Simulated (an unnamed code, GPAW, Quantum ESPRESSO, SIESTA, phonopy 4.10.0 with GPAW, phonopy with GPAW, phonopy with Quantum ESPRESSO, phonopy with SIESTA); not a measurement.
# RbSbTe3 (Pm-3m): zone-centre modes from displaced atoms, part 2 of 2

Wanted: relaxed cell and Γ modes of RbSbTe3 (Pm-3m), from more than one program.

Quantum ESPRESSO 7.5; DFT PBE, plane waves, GBRV ultrasoft pseudopotentials (first level; the others are named where they enter).

So far, highest optical zone-centre mode (no LO-TO term) (cm⁻¹): step 5 (from forces to phonons, Quantum ESPRESSO PBE (own cell)) 38.6.

The structure was built from a prototype and need not be the compound's stable phase.

## 7. Forces on displaced atoms, GPAW PBE (own cell)

Level of this step: DFT PBE, scalar-relativistic, plane waves, GPAW PAW setups (GPAW).

Input file forces.py:

```python
import os
import numpy as np
from ase.io import read, write
from gpaw import GPAW, PW, FermiDirac
from glob import glob
from ase.parallel import parprint, world

def calculator(label):
    return GPAW(mode=PW(500), xc='PBE', kpts={'size': (6, 6, 6), 'gamma': True}, occupations=FermiDirac(0.1),
                convergence={'forces': 1e-4, 'density': 1e-7}, maxiter=200, txt=label + '.txt')

forces = []
for name in sorted(glob('POSCAR-*')):
    atoms = read(name, format='vasp')
    atoms.calc = calculator(name.replace('POSCAR', 'disp'))
    forces.append(atoms.get_forces())
    parprint(name, 'energy', round(atoms.get_potential_energy(), 6), 'eV  largest force', round(float(abs(forces[-1]).max()), 5), 'eV/A', flush=True)
if world.rank == 0:
    np.save('forces.npy', np.array(forces))
```

Input file POSCAR:

```
Rb Sb Te
 1.0000000000000000
     5.8857556000000004    0.0000000000000000    0.0000000000000000
     0.0000000000000000    5.8857556000000004    0.0000000000000000
     0.0000000000000000    0.0000000000000000    5.8857556000000004
 Rb  Sb  Te 
   1   1   3
Direct
  0.0000000000000000  0.0000000000000000  0.0000000000000000
  0.5000000000000000  0.5000000000000000  0.5000000000000000
  0.5000000000000000  0.5000000000000000  0.0000000000000000
  0.5000000000000000  0.0000000000000000  0.5000000000000000
  0.0000000000000000  0.5000000000000000  0.5000000000000000
```

Input file displace.py:

```python
import phonopy
from phonopy.interface.calculator import read_crystal_structure, write_supercells_with_displacements

cell, info = read_crystal_structure('POSCAR', interface_mode='vasp')
ph = phonopy.Phonopy(cell, supercell_matrix=[1, 1, 1], primitive_matrix='P')
ph.generate_displacements(distance=0.01)
write_supercells_with_displacements('vasp', ph.supercell, ph.supercells_with_displacements)
ph.save('phonopy_disp.yaml')
print(len(ph.supercells_with_displacements), 'displaced supercells of', len(ph.supercell), 'atoms')
```

The run is started by

```
$ python displace.py
$ mpirun -n 4 gpaw python forces.py
```

What it wrote:

```text
POSCAR-001 energy -15.637185 eV  largest force 0.00421 eV/A
POSCAR-002 energy -15.637324 eV  largest force 0.02283 eV/A
POSCAR-003 energy -15.637223 eV  largest force 0.00637 eV/A
```

Worked out from the results:

- net force left over, by displaced cell: 0, 1.00e-5, 1.00e-5 eV/Å

The largest force components lie between 0.0042 and 0.023 eV/Å; forces this small want a tight SCF.

## 8. From forces to phonons, GPAW PBE (own cell)

Input file phonons.py:

```python
import numpy as np
import phonopy

ph = phonopy.load('phonopy_disp.yaml', produce_fc=False, is_nac=False)
f = np.load('forces.npy')
ph.forces = f - f.mean(axis=1, keepdims=True)
ph.produce_force_constants()
ph.symmetrize_force_constants()
ph.run_qpoints([[0, 0, 0]])
print('THz', np.round(ph.qpoints.frequencies[0], 3))
ph.set_irreps([0, 0, 0], degeneracy_tolerance=0.05)
ph.show_irreps()
```

The run is started by

```
$ python phonons.py
```

What it wrote:

```text
THz [-2.472 -2.472 -2.472 -0.846 -0.846 -0.846 -0.     0.     0.     0.504
  0.504  0.504  1.2    1.2    1.2  ]

-------------------------------
  Irreducible representations
-------------------------------
q-point: [0. 0. 0.]
Point group: m-3m
Point group at q-point: m-3m

Original rotation matrices:

     1         2         3         4         5         6
 --------  --------  --------  --------  --------  --------
  1  0  0  -1  0  0   0 -1  0   0  1  0  -1  0  0   1  0  0
  0  1  0   0 -1  0   1  0  0  -1  0  0   0 -1  0   0  1  0
  0  0  1   0  0 -1   0  0  1   0  0 -1   0  0  1   0  0 -1

     7         8         9        10        11        12
 --------  --------  --------  --------  --------  --------
  0  1  0   0 -1  0   1  0  0  -1  0  0   0 -1  0   0  1  0
 -1  0  0   1  0  0   0 -1  0   0  1  0  -1  0  0   1  0  0
  0  0  1   0  0 -1   0  0 -1   0  0  1   0  0 -1   0  0  1

    13        14        15        16        17        18
 --------  --------  --------  --------  --------  --------
 -1  0  0   1  0  0   0  1  0   0 -1  0   0  0  1   0  0 -1
  0  1  0   0 -1  0   1  0  0  -1  0  0   1  0  0  -1  0  0
  0  0 -1   0  0  1   0  0 -1   0  0  1   0  1  0   0 -1  0

    19        20        21        22        23        24
 --------  --------  --------  --------  --------  --------
  0  0  1   0  0 -1   0  0  1   0  0 -1   0  0  1   0  0 -1
  0 -1  0   0  1  0  -1  0  0   1  0  0   0  1  0   0 -1  0
  1  0  0  -1  0  0   0 -1  0   0  1  0  -1  0  0   1  0  0

    25        26        27        28        29        30
 --------  --------  --------  --------  --------  --------
  0  0 -1   0  0  1   0  0 -1   0  0  1   0  0 -1   0  0  1
  1  0  0  -1  0  0   0 -1  0   0  1  0  -1  0  0   1  0  0
  0 -1  0   0  1  0  -1  0  0   1  0  0   0  1  0   0 -1  0

    31        32        33        34        35        36
 --------  --------  --------  --------  --------  --------
  0  0 -1   0  0  1   0  1  0   0 -1  0   1  0  0  -1  0  0
[...]
37        38        39        40        41        42
 --------  --------  --------  --------  --------  --------
[...]
43        44        45        46        47        48
 --------  --------  --------  --------  --------  --------
[...]
Transformation matrix:

 1.000  0.000  0.000
 0.000  1.000  0.000
 0.000  0.000  1.000

Rotation matrices after transformation matrix:

     E         i        C4        S4       C4^2       sgh
 --------  --------  --------  --------  --------  --------
[...]
C4        S4       C4^2       sgh       C2        sgd
 --------  --------  --------  --------  --------  --------
[...]
C4^2       sgh       C2        sgd       C3        S6
 --------  --------  --------  --------  --------  --------
[...]
C2        sgd       C3        S6        C4        S4
 --------  --------  --------  --------  --------  --------
[...]
C3        S6        C2        sgd       C3        S6
 --------  --------  --------  --------  --------  --------
[...]
C4        S4        C3        S6        C4        S4
 --------  --------  --------  --------  --------  --------
[...]
0  1  0   0 -1  0   0  0  1   0  0 -1   0  0  1   0  0 -1
  1  0  0  -1  0  0   1  0  0  -1  0  0   0 -1  0   0  1  0

    C3        S6        C2        sgd       C3        S6
 --------  --------  --------  --------  --------  --------
  0 -1  0   0  1  0  -1  0  0   1  0  0   0 -1  0   0  1  0
  0  0  1   0  0 -1   0  0  1   0  0 -1   0  0 -1   0  0  1
 -1  0  0   1  0  0   0  1  0   0 -1  0   1  0  0  -1  0  0

    C2        sgd       C3        S6        C4        S4
 --------  --------  --------  --------  --------  --------
 -1  0  0   1  0  0   0  1  0   0 -1  0   1  0  0  -1  0  0
  0  0 -1   0  0  1   0  0 -1   0  0  1   0  0 -1   0  0  1
  0 -1  0   0  1  0  -1  0  0   1  0  0   0  1  0   0 -1  0

Character table:

  1 (  -2.472): T1u
    ( 3,   0.0) ( 3, 180.0) ( 1,   0.0) ( 1, 180.0) ( 1, 180.0) ( 1,   0.0)
    ( 1,   0.0) ( 1, 180.0) ( 1, 180.0) ( 1,   0.0) ( 1, 180.0) ( 1,   0.0)
    ( 1, 180.0) ( 1,   0.0) ( 1, 180.0) ( 1,   0.0) ( 0,   0.0) ( 0,   0.0)
    ( 1, 180.0) ( 1,   0.0) ( 0,   0.0) ( 0,   0.0) ( 1,   0.0) ( 1, 180.0)
    ( 0,   0.0) ( 0,   0.0) ( 1, 180.0) ( 1,   0.0) ( 0,   0.0) ( 0,   0.0)
    ( 1,   0.0) ( 1, 180.0) ( 0,   0.0) ( 0,   0.0) ( 1,   0.0) ( 1, 180.0)
    ( 0,   0.0) ( 0,   0.0) ( 1, 180.0) ( 1,   0.0) ( 0,   0.0) ( 0,   0.0)
    ( 1, 180.0) ( 1,   0.0) ( 0,   0.0) ( 0,   0.0) ( 1,   0.0) ( 1, 180.0)

  4 (  -0.846): T2u
    ( 3,   0.0) ( 3, 180.0) ( 1, 180.0) ( 1,   0.0) ( 1, 180.0) ( 1,   0.0)
    ( 1, 180.0) ( 1,   0.0) ( 1, 180.0) ( 1,   0.0) ( 1,   0.0) ( 1, 180.0)
    ( 1, 180.0) ( 1,   0.0) ( 1,   0.0) ( 1, 180.0) ( 0,   0.0) ( 0,   0.0)
    ( 1,   0.0) ( 1, 180.0) ( 0,   0.0) ( 0,   0.0) ( 1, 180.0) ( 1,   0.0)
    ( 0,   0.0) ( 0,   0.0) ( 1,   0.0) ( 1, 180.0) ( 0,   0.0) ( 0,   0.0)
    ( 1, 180.0) ( 1,   0.0) ( 0,   0.0) ( 0,   0.0) ( 1, 180.0) ( 1,   0.0)
    ( 0,   0.0) ( 0,   0.0) ( 1,   0.0) ( 1, 180.0) ( 0,   0.0) ( 0,   0.0)
    ( 1,   0.0) ( 1, 180.0) ( 0,   0.0) ( 0,   0.0) ( 1, 180.0) ( 1,   0.0)

  7 (  -0.000): T1u
[...]
10 (   0.504): T1u
[...]
13 (   1.200): T1u
    ( 3,   0.0) ( 3, 180.0) ( 1,   0.0) ( 1, 180.0) ( 1, 180.0) ( 1,   0.0)
    ( 1,   0.0) ( 1, 180.0) ( 1, 180.0) ( 1,   0.0) ( 1, 180.0) ( 1,   0.0)
    ( 1, 180.0) ( 1,   0.0) ( 1, 180.0) ( 1,   0.0) ( 0,   0.0) ( 0,   0.0)
    ( 1, 180.0) ( 1,   0.0) ( 0,   0.0) ( 0,   0.0) ( 1,   0.0) ( 1, 180.0)
    ( 0,   0.0) ( 0,   0.0) ( 1, 180.0) ( 1,   0.0) ( 0,   0.0) ( 0,   0.0)
    ( 1,   0.0) ( 1, 180.0) ( 0,   0.0) ( 0,   0.0) ( 1,   0.0) ( 1, 180.0)
    ( 0,   0.0) ( 0,   0.0) ( 1, 180.0) ( 1,   0.0) ( 0,   0.0) ( 0,   0.0)
    ( 1, 180.0) ( 1,   0.0) ( 0,   0.0) ( 0,   0.0) ( 1,   0.0) ( 1, 180.0)
```

Numbers from this step:

| Quantity | Value |
| --- | --- |
| highest optical zone-centre mode (no LO-TO term) | 40.04 cm⁻¹ |
| lowest optical zone-centre mode | -82.45 cm⁻¹ |

No LO-TO term; unit eigenvectors of the mass-weighted matrix. The modes at Γ (shares of kinetic energy by element, %) (negative means imaginary):

```csv
mode,frequency (cm⁻¹),symmetry,Rb %,Sb %,Te %
1,-82.5,T1u,0,76,24
2,-82.5,T1u,0,76,24
3,-82.5,T1u,0,76,24
4,-28.2,T2u,0,0,100
5,-28.2,T2u,0,0,100
6,-28.2,T2u,0,0,100
7,0.0,T1u,14,21,65
8,0.0,T1u,14,21,65
9,0.0,T1u,14,21,65
10,16.8,T1u,2,0,98
11,16.8,T1u,2,0,98
12,16.8,T1u,2,0,98
13,40.0,T1u,83,3,13
14,40.0,T1u,83,3,13
15,40.0,T1u,83,3,13
```

The highest optical mode goes from 38.6 cm⁻¹ in the first level to 40.0 cm⁻¹, in a cell 1.0 % smaller.

## 9. The two compared: Quantum ESPRESSO PBE GBRV ultrasoft 40 (own cell) and GPAW PBE 500 (own cell)

Both runs label their modes, so like is set beside like.

Numbers from this step:

- root-mean-square difference: 2.93 cm⁻¹
- largest difference: 5.27 cm⁻¹

Optical modes, paired by symmetry label. Frequencies side by side, by row:

```
q (reciprocal lattice)  mode  Quantum ESPRESSO PBE GBRV ultrasoft 40 (own cell) (cm⁻¹)  GPAW PBE 500 (own cell) (cm⁻¹)
                 0 0 0     1                                                    -83.75                          -82.45
                 0 0 0     2                                                    -83.75                          -82.45
                 0 0 0     3                                                    -83.75                          -82.45
                 0 0 0     4                                                    -29.94                          -28.22
                 0 0 0     5                                                    -29.94                          -28.22
                 0 0 0     6                                                    -29.94                          -28.22
                 0 0 0    10                                                     11.55                           16.82
                 0 0 0    11                                                     11.55                           16.82
                 0 0 0    12                                                     11.55                           16.82
                 0 0 0    13                                                     38.62                           40.04
                 0 0 0    14                                                     38.62                           40.04
                 0 0 0    15                                                     38.62                           40.04
```

The largest difference on the solved modes is 5.3 cm⁻¹, 6.3 % of the first level's largest frequency in size, on a mode that goes from 12 to 17 cm⁻¹.

## 10. Forces on displaced atoms, GPAW PBE szp(dzp)

Atomic orbitals (szp(dzp)) on a grid make a smaller and less complete basis than plane waves.

This step: DFT PBE, scalar-relativistic, numerical atomic orbitals (szp(dzp)), GPAW PAW setups (GPAW 26.7.0).

Edit forces.py of step 7 so:

```diff
@@ -3,3 +3,3 @@
 from ase.io import read, write
-from gpaw import GPAW, PW, FermiDirac
+from gpaw import GPAW, FermiDirac
 from glob import glob
@@ -8,4 +8,4 @@
 def calculator(label):
-    return GPAW(mode=PW(500), xc='PBE', kpts={'size': (6, 6, 6), 'gamma': True}, occupations=FermiDirac(0.1),
-                convergence={'forces': 1e-4, 'density': 1e-7}, maxiter=200, txt=label + '.txt')
+    return GPAW(mode='lcao', basis='szp(dzp)', h=0.14, xc='PBE', kpts={'size': (6, 6, 6), 'gamma': True},
+                occupations=FermiDirac(0.1), convergence={'density': 1e-7}, maxiter=200, txt=label + '.txt')
```

Input file POSCAR:

```
Rb Sb Te
 1.0000000000000000
     5.9061659999999998    0.0000000000000000    0.0000000000000000
     0.0000000000000000    5.9061659999999998    0.0000000000000000
     0.0000000000000000    0.0000000000000000    5.9061659999999998
 Rb  Sb  Te 
   1   1   3
Direct
  0.0000000000000000  0.0000000000000000  0.0000000000000000
  0.5000000000000000  0.5000000000000000  0.5000000000000000
  0.5000000000000000  0.5000000000000000  0.0000000000000000
  0.5000000000000000  0.0000000000000000  0.5000000000000000
  0.0000000000000000  0.5000000000000000  0.5000000000000000
```

displace.py is that of step 7.

The run is started by

```
$ python displace.py
$ mpirun -n 4 gpaw python forces.py
```

What it wrote:

```text
POSCAR-001 energy -13.443383 eV  largest force 0.0073 eV/A
POSCAR-002 energy -13.443552 eV  largest force 0.02322 eV/A
POSCAR-003 energy -13.443482 eV  largest force 0.01122 eV/A
```

Worked out from the results:

- net force left over, by displaced cell: 9.60e-4, 0.00406, 0.00681 eV/Å

The largest force components lie between 0.0073 and 0.023 eV/Å. The forces don't sum to zero: up to 0.0068 eV/Å is left over, a ripple of the grid that the frequencies inherit.

## 11. Force constants by phonopy, GPAW PBE szp(dzp)

phonons.py is that of step 8.

The run is started by

```
$ python phonons.py
```

What it wrote:

```text
THz [-2.674 -2.674 -2.674 -1.718 -1.718 -1.718 -0.     0.     0.     0.483
  0.483  0.483  1.409  1.409  1.409]

-------------------------------
  Irreducible representations
-------------------------------
q-point: [0. 0. 0.]
Point group: m-3m
Point group at q-point: m-3m

Original rotation matrices:

     1         2         3         4         5         6
 --------  --------  --------  --------  --------  --------
  1  0  0  -1  0  0   0 -1  0   0  1  0  -1  0  0   1  0  0
  0  1  0   0 -1  0   1  0  0  -1  0  0   0 -1  0   0  1  0
  0  0  1   0  0 -1   0  0  1   0  0 -1   0  0  1   0  0 -1

     7         8         9        10        11        12
 --------  --------  --------  --------  --------  --------
[...]
13        14        15        16        17        18
 --------  --------  --------  --------  --------  --------
[...]
37        38        39        40        41        42
[...]
43        44        45        46        47        48
[...]
Transformation matrix:

 1.000  0.000  0.000
 0.000  1.000  0.000
[...]
C2        sgd       C3        S6        C4        S4
[...]
C3        S6        C2        sgd       C3        S6
[...]
C4        S4        C3        S6        C4        S4
[...]
C3        S6        C2        sgd       C3        S6
 --------  --------  --------  --------  --------  --------
[...]
C2        sgd       C3        S6        C4        S4
 --------  --------  --------  --------  --------  --------
[...]
0  0 -1   0  0  1   0  0 -1   0  0  1   0  0 -1   0  0  1
  0 -1  0   0  1  0  -1  0  0   1  0  0   0  1  0   0 -1  0

Character table:

  1 (  -2.674): T1u
    ( 3,   0.0) ( 3, 180.0) ( 1,   0.0) ( 1, 180.0) ( 1, 180.0) ( 1,   0.0)
    ( 1,   0.0) ( 1, 180.0) ( 1, 180.0) ( 1,   0.0) ( 1, 180.0) ( 1,   0.0)
    ( 1, 180.0) ( 1,   0.0) ( 1, 180.0) ( 1,   0.0) ( 0,   0.0) ( 0,   0.0)
[...]
4 (  -1.718): T2u
[...]
7 (   0.000): T1u
[...]
10 (   0.483): T1u
[...]
13 (   1.409): T1u
[...]
( 0,   0.0) ( 0,   0.0) ( 1, 180.0) ( 1,   0.0) ( 0,   0.0) ( 0,   0.0)
    ( 1, 180.0) ( 1,   0.0) ( 0,   0.0) ( 0,   0.0) ( 1,   0.0) ( 1, 180.0)
```

Worked out from the results:

```
highest optical zone-centre mode (no LO-TO term) : 47.01 cm⁻¹
lowest optical zone-centre mode                  : -89.19 cm⁻¹
```

No LO-TO term; unit eigenvectors of the mass-weighted matrix. The modes at Γ (shares of kinetic energy by element, %) (negative means imaginary):

| mode | frequency (cm⁻¹) | symmetry | Rb % | Sb % | Te % |
| --- | --- | --- | --- | --- | --- |
| 1 | -89.2 | T1u | 0 | 66 | 34 |
| 2 | -89.2 | T1u | 0 | 66 | 34 |
| 3 | -89.2 | T1u | 0 | 66 | 34 |
| 4 | -57.3 | T2u | 0 | 0 | 100 |
| 5 | -57.3 | T2u | 0 | 0 | 100 |
| 6 | -57.3 | T2u | 0 | 0 | 100 |
| 7 | 0.0 | T1u | 14 | 21 | 65 |
| 8 | 0.0 | T1u | 14 | 21 | 65 |
| 9 | 0.0 | T1u | 14 | 21 | 65 |
| 10 | 16.1 | T1u | 5 | 6 | 89 |
| 11 | 16.1 | T1u | 5 | 6 | 89 |
| 12 | 16.1 | T1u | 5 | 6 | 89 |
| 13 | 47.0 | T1u | 81 | 7 | 13 |
| 14 | 47.0 | T1u | 81 | 7 | 13 |
| 15 | 47.0 | T1u | 81 | 7 | 13 |

The highest optical mode goes from 39 cm⁻¹ in the first level to 47 cm⁻¹ in the same cell.

## 12. The two compared: Quantum ESPRESSO PBE GBRV ultrasoft 40 (own cell) and GPAW PBE szp(dzp)

Worked out from the results:

| Quantity | Value |
| --- | --- |
| root-mean-square difference | 14.74 cm⁻¹ |
| largest difference | 27.36 cm⁻¹ |

Optical modes, paired by symmetry label. Frequencies side by side, by row:

```
q (reciprocal lattice)  mode  Quantum ESPRESSO PBE GBRV ultrasoft 40 (own cell) (cm⁻¹)  GPAW PBE szp(dzp) (cm⁻¹)
                 0 0 0     1                                                    -83.75                    -89.19
                 0 0 0     2                                                    -83.75                    -89.19
                 0 0 0     3                                                    -83.75                    -89.19
                 0 0 0     4                                                    -29.94                     -57.3
                 0 0 0     5                                                    -29.94                     -57.3
                 0 0 0     6                                                    -29.94                     -57.3
                 0 0 0    10                                                     11.55                     16.11
                 0 0 0    11                                                     11.55                     16.11
                 0 0 0    12                                                     11.55                     16.11
                 0 0 0    13                                                     38.62                     47.01
                 0 0 0    14                                                     38.62                     47.01
                 0 0 0    15                                                     38.62                     47.01
```

The largest difference on the solved modes is 27.4 cm⁻¹, 33 % of the first level's largest frequency in size, on a mode that goes from 30i to 57i cm⁻¹.

## 13. All levels side by side

Results are set side by side.

Optical modes at the zone centre, no LO-TO term. Levels:

| level | volume (Å³/atom) | highest (cm⁻¹) | median (cm⁻¹) | lowest optical (cm⁻¹) | imaginary modes |
| --- | --- | --- | --- | --- | --- |
| Quantum ESPRESSO PBE GBRV ultrasoft 40 (own cell) | 41.2 | 38.6 | -9.2 | -83.8 | 6 |
| GPAW PBE 500 (own cell) | 40.78 | 40 | -5.7 | -82.5 | 6 |
| GPAW PBE szp(dzp) | 41.2 | 47 | -20.6 | -89.2 | 6 |

The highest mode spans 38.6 to 47.0 cm⁻¹ over the rows.

## 14. Results

| Item | Value |
| --- | --- |
| space group after relaxation | Pm-3m |
| highest and lowest optical mode, Quantum ESPRESSO PBE GBRV ultrasoft 40 (own cell) | 39 and -84 cm⁻¹ |
| highest and lowest optical mode, GPAW PBE 500 (own cell) | 40 and -82 cm⁻¹ |
| highest and lowest optical mode, GPAW PBE szp(dzp) | 47 and -89 cm⁻¹ |
| highest optical zone-centre mode (no LO-TO term) (first level) | 38.6 cm⁻¹ |

What this shows: With Quantum ESPRESSO PBE the optical modes of RbSbTe3 at the zone centre run from 84i to 39 cm⁻¹, so the structure is a saddle point at this level. In the first level's cell, GPAW PBE szp(dzp) misses Quantum ESPRESSO PBE GBRV ultrasoft 40 by 18 % of its largest frequency in size (root mean square). Each in its own relaxed cell, GPAW PBE 500 misses Quantum ESPRESSO PBE GBRV ultrasoft 40 by 3.5 % of its largest frequency in size (root mean square). GPAW PBE 500 (own cell) and GPAW PBE szp(dzp) stand 18 % apart by the same measure. Imaginary modes count as negative numbers here; near zero a small change of the force constants moves a frequency far, so these shares overstate differences in soft modes and another measure could rank the levels otherwise. The forces of GPAW PBE szp(dzp) don't sum to zero, a ripple of the grid, which takes part in the differences above. Run on this crystal but set aside and not shown: SIESTA PBE TZP (a faulty published potential; it missed the first level by 20 % in the root mean square). Every level has imaginary modes at the zone centre, so this structure is a saddle point. Left out of this account: PBE with numerical atomic orbitals (TZP), PseudoDojo NC converted to PSML, since a potential file or the pair correction is known to be faulty here. What is said of the levels holds for those shown. These are harmonic frequencies at zero temperature: anharmonic shifts and linewidths and thermal expansion are left out. Spin-orbit coupling is left out, which can matter for the heavy elements here. The functional closes or nearly closes the gap here, so the crystal was run with smearing as for a metal, whatever it is in nature. The structure is a hypothetical one, built on a prototype. The electrons are smeared by 0.1 eV in the forces, which acts like an electron temperature; in a metal or semimetal, modes can move by several per cent with it and with the k mesh.

[Host names and launcher messages were left out of these logs when they were recorded.]

[Logs are printed without paths, hosts, clocks, repeated set-up lines and the standing remarks that a program may print on its own settings, such as how far it seeks lower states.]

[Hosts, paths, dates, database ids (printed as entryN), source tags and the programs' standing remarks are cut or masked in the printed files.]
